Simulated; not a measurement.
# 1T-NiO2 bilayer (AA) in a perpendicular field, part 2 of 2

Aim: how the 1T-NiO2 bilayer (AA) screens a field along its normal, and what the field does to its bands. A positive field points along +c.

Plane-wave DFT, r2SCAN-D4, built-in PAW (the session's first sound run).

So far. Step 11 (Relaxing in the field, field -0.1 V/Å): The dipole is -0.0235 e·Å, and the gap on the mesh 1.518 eV. Step 12 (Response, atoms relaxed): The induced dipole is that of a conductor 6.38 Å thick.

## (13) Same geometry, cutoff 420 eV, functional LDA

This step: plane-wave DFT, LDA, built-in PAW.

The geometry is kept and the functional is LDA; other changes against the main runs: SCF threshold 1.0e-10 → 1.0e-09 eV, cutoff 500 → 420, k-mesh 18×18×1 → 12×12×1 and no dispersion term, which doesn't act on the electrons.

input.yaml

```yaml
crystal:
  lattice:
    - [2.7733574776, 0.0, 0.0]
    - [-1.3866787388, 2.4017980294, 0.0]
    - [0.0, 0.0, 24.2980209583]
  atoms:
    - { symbol: O, position: [0.6666666667, 0.3333333333, 0.3704005365] }
    - { symbol: Ni, position: [0.0, 0.0, 0.4091035948] }
    - { symbol: O, position: [0.3333333333, 0.6666666667, 0.4477261132] }
    - { symbol: O, position: [0.6666666667, 0.3333333333, 0.5522738868] }
    - { symbol: Ni, position: [0.0, 0.0, 0.5908964052] }
    - { symbol: O, position: [0.3333333333, 0.6666666667, 0.6295994635] }
kpoints:
  mp_grid: { grid: [12, 12, 1] }
hamiltonian:
  xc: lda
scf:
  occupations: { method: fermi_dirac, width: 0.02585 }
  convergence: { dr2_threshold: 1.0e-09 }
efield:
  axis: 3
  dipole_correction: true
  ramp_position: 0.9325
  ramp_width: 0.135
  amplitude: 0.1
output:
  write_potential: true
  write_density: true
  volumetric_format: npy
```

On the command line:

```sh
> dft run input.yaml --threads 4 --pin off --max-ram 6144MiB --backend cpu --events-out ev --progress --plain --runs-dir out
```

Elapsed: 6.5 s, on 4 threads of Arm Neoverse V1, shared host; peak memory 0.45 GiB.

Numbers from this step:

```
dipole along the normal : 0.02440 e·Å
```

The dipole is 0.0244 e·Å.

## (14) Same geometry, cutoff 420 eV, functional LDA (run 2)

The same run in the opposite field.

Edit input.yaml of step 13 so:

```diff
@@ -24,3 +24,3 @@
   ramp_width: 0.135
-  amplitude: 0.1
+  amplitude: -0.1
 output:
```

The job ended after 6.4 s (4 threads; peak memory 0.45 GiB).

The dipole is -0.0244 e·Å.

## (15) Response at this level

This step: plane-wave DFT, LDA, built-in PAW; response to a field along the normal, atoms held.

The two signs of the field give the slope at this level.

This step gave:

* equivalent conductor thickness p/(ε₀AE): 6.630 Å

The induced dipole is that of a conductor 6.63 Å thick.

## (16) Same geometry, cutoff 420 eV, functional PBE

This step: plane-wave DFT, PBE, built-in PAW.

The geometry is kept and the functional is PBE; other changes against the main runs: SCF threshold 1.0e-10 → 1.0e-09 eV, cutoff 500 → 420, k-mesh 18×18×1 → 12×12×1 and no dispersion term, which doesn't act on the electrons.

Edit input.yaml of step 14 so:

```diff
@@ -15,3 +15,3 @@
 hamiltonian:
-  xc: lda
+  xc: pbe
 scf:
@@ -24,3 +24,3 @@
   ramp_width: 0.135
-  amplitude: -0.1
+  amplitude: 0.1
 output:
```

Elapsed: 6.3 s, on 4 threads; peak memory 0.46 GiB.

The dipole is 0.0241 e·Å.

## (17) Same geometry, cutoff 420 eV, functional PBE (run 2)

Edit input.yaml of step 16 so:

```diff
@@ -24,3 +24,3 @@
   ramp_width: 0.135
-  amplitude: 0.1
+  amplitude: -0.1
 output:
```

The job ended after 6.4 s (4 threads; peak memory 0.46 GiB).

The dipole is -0.0241 e·Å.

## (18) Response at this level

This step: plane-wave DFT, PBE, built-in PAW; response to a field along the normal, atoms held.

The induced dipole is that of a conductor 6.53 Å thick.

## (19) Same geometry, cutoff 500 eV, functional r2SCAN

This step: plane-wave DFT, r2SCAN, built-in PAW.

The geometry is kept and the functional is r2SCAN; other changes against the main runs: SCF threshold 1.0e-10 → 1.0e-09 eV, k-mesh 18×18×1 → 12×12×1 and no dispersion term, which doesn't act on the electrons.

Edit input.yaml of step 17 so:

```diff
@@ -15,3 +15,3 @@
 hamiltonian:
-  xc: pbe
+  xc: r2scan
 scf:
@@ -24,3 +24,3 @@
   ramp_width: 0.135
-  amplitude: -0.1
+  amplitude: 0.1
 output:
```

Run time: 14 s. Hardware: 4 threads; peak memory 0.81 GiB.

The dipole is 0.0233 e·Å.

## (20) Same geometry, cutoff 500 eV, functional r2SCAN (run 2)

Edit input.yaml of step 19 so:

```diff
@@ -24,3 +24,3 @@
   ramp_width: 0.135
-  amplitude: 0.1
+  amplitude: -0.1
 output:
```

Run time: 12 s. Hardware: 4 threads; peak memory 0.81 GiB.

The dipole is -0.0233 e·Å.

## (21) Response at this level

This step: plane-wave DFT, r2SCAN, built-in PAW; response to a field along the normal, atoms held.

The induced dipole is that of a conductor 6.33 Å thick.

## (22) Same geometry, cutoff 420 eV, functional HSE06

This step: plane-wave DFT, HSE06, built-in PAW.

The geometry is kept and the functional is HSE06; other changes against the main runs: SCF threshold 1.0e-10 → 1.0e-09 eV, cutoff 500 → 420, k-mesh 18×18×1 → 12×12×1 and no dispersion term, which doesn't act on the electrons.

Edit input.yaml of step 20 so:

```diff
@@ -15,3 +15,3 @@
 hamiltonian:
-  xc: r2scan
+  xc: hse06
 scf:
@@ -24,3 +24,3 @@
   ramp_width: 0.135
-  amplitude: -0.1
+  amplitude: 0.1
 output:
```

The job ended after 92 s (4 threads; peak memory 4.2 GiB; 5.9 min of CPU time).

The dipole is 0.0222 e·Å.

## (23) Same geometry, cutoff 420 eV, functional HSE06 (run 2)

Edit input.yaml of step 22 so:

```diff
@@ -24,3 +24,3 @@
   ramp_width: 0.135
-  amplitude: 0.1
+  amplitude: -0.1
 output:
```

Wall time 92 s (4 threads); peak memory 4.2 GiB.

The dipole is -0.0222 e·Å.

## (24) The series together

Times are for 4 threads of Arm Neoverse V1, shared host. The runs compared:

| no. | functional | field | dipole along the normal (e·Å) | time | memory (GiB) |
| --- | --- | --- | --- | --- | --- |
| 1 | lda | 0.1 V/Å | 0.02440 | 6.5 s | 0.45 |
| 2 | lda | -0.1 V/Å | -0.02441 | 6.4 s | 0.45 |
| 3 | pbe | 0.1 V/Å | 0.02406 | 6.3 s | 0.46 |
| 4 | pbe | -0.1 V/Å | -0.02405 | 6.4 s | 0.46 |
| 5 | r2scan | 0.1 V/Å | 0.02330 | 14 s | 0.81 |
| 6 | r2scan | -0.1 V/Å | -0.02330 | 12 s | 0.81 |
| 7 | hse06 | 0.1 V/Å | 0.02223 | 92 s | 4.2 |
| 8 | hse06 | -0.1 V/Å | -0.02223 | 92 s | 4.2 |

## (25) Response at this level

This step: plane-wave DFT, HSE06, built-in PAW; response to a field along the normal, atoms held.

The induced dipole is that of a conductor 6.04 Å thick.

## (26) A changed input

This step: plane-wave DFT, r2SCAN-D4, built-in PAW.

A run with a changed input: it repeats the earlier run at 0.03 V/Å with scf.occupations.method from fermi_dirac to gaussian and scf.occupations.width from 0.02585 to 0.3.

input.yaml, the sections that differ from step 23:

```yaml
kpoints:
  mp_grid: { grid: [18, 18, 1] }
  band_path:
    path: [[0, 0, 0], [0.5, 0, 0], [0.33333333, 0.33333333, 0], [0, 0, 0]]
    npoints: 16
hamiltonian:
  xc: r2scan
  dispersion: d4
scf:
  occupations: { method: gaussian, width: 0.3 }
  convergence: { dr2_threshold: 1.0e-10 }
efield:
  axis: 3
  dipole_correction: true
  ramp_position: 0.97
  ramp_width: 0.06
  amplitude: 0.03
# crystal, output: as in step 23
```

The job ended after 26 s (4 threads; peak memory 0.92 GiB; 1.7 min of CPU time).

| quantity | this run | earlier run | difference |
| --- | --- | --- | --- |
| dipole along the normal (e·Å) | 0.006991 | 0.006989 | 1.9e-6 |
| gap along the path (eV) | 1.505 | 1.505 | 1.1e-5 |
| smallest direct gap along the path (eV) | 1.792 | 1.792 | 1.1e-5 |

Nothing in the table moves by 0.01 in its unit (for the dipole 0.5 % and 5e-5 e·Å). The run took 18 SCF cycles against 17.

The change did no harm here.

## (27) The same run with other settings

Another changed input: it repeats the earlier run at 0.03 V/Å with accuracy to low.

Edit input.yaml of step 26 so:

```diff
@@ -21,3 +21,3 @@
 scf:
-  occupations: { method: gaussian, width: 0.3 }
+  occupations: { method: fermi_dirac, width: 0.02585 }
   convergence: { dr2_threshold: 1.0e-10 }
@@ -33 +33,2 @@
   volumetric_format: npy
+accuracy: low
```

It took 25 s on 4 threads; peak memory 0.78 GiB; 96 s of CPU time.

| quantity | this run | earlier run | difference |
| --- | --- | --- | --- |
| dipole along the normal (e·Å) | 0.006988 | 0.006989 | -1.5e-6 |
| gap along the path (eV) | 1.505 | 1.505 | 0 |
| smallest direct gap along the path (eV) | 1.792 | 1.792 | -1.0e-6 |
| gap on the k-mesh (eV) | 1.508 | 1.508 | -4.2e-7 |

Nothing in the table moves by 0.01 in its unit (for the dipole 0.5 % and 5e-5 e·Å). The run took 18 SCF cycles against 17.

The change did no harm here.

## (28) What came out

```
gap without field                             : 1.51 eV
ionisation energy, upper face                 : 8.54 eV
electron affinity, upper face                 : 7.03 eV
equivalent conductor thickness, atoms held    : 6.33 Å
equivalent conductor thickness, atoms relaxed : 6.38 Å
equivalent conductor thickness, LDA           : 6.63 Å
equivalent conductor thickness, PBE           : 6.53 Å
equivalent conductor thickness, r2SCAN        : 6.33 Å
equivalent conductor thickness, HSE06         : 6.04 Å
```

The induced dipole equals that of a perfect conductor 6.33 Å thick, while the outer atoms lie 6.30 Å apart; an out-of-plane ε follows only once a thickness t is chosen, by 1 − 1/ε = 6.33 Å / t. The gap goes from 1.51 eV to 1.41 eV at -0.25 V/Å. Letting the atoms follow the field adds 0.05 Å to the equivalent conductor thickness: the ionic part of the response. Across the functionals the thickness runs from 6.04 to 6.63 Å; those runs use a coarser k-mesh, so they are to be compared with each other. With the field reversed the gap is 1.41 eV at 0.25 V/Å. Semilocal functionals give gaps that are too small, and excitons are not included. The main runs have no spin polarisation; a magnetic state could lie lower and would change these results.

[Logs are printed without paths, hosts, clocks, repeated set-up lines and the standing remarks that a program may print on its own settings, such as how far it seeks lower states.]

[Hosts, paths, dates, database ids (printed as entryN), source tags and the programs' standing remarks are cut or masked in the printed files.]

[Maps of the electrostatic potential energy from the program leave out the sawtooth potential of an applied field or a dipole correction, so their vacuum need not be flat; planar profiles and work functions include it.]
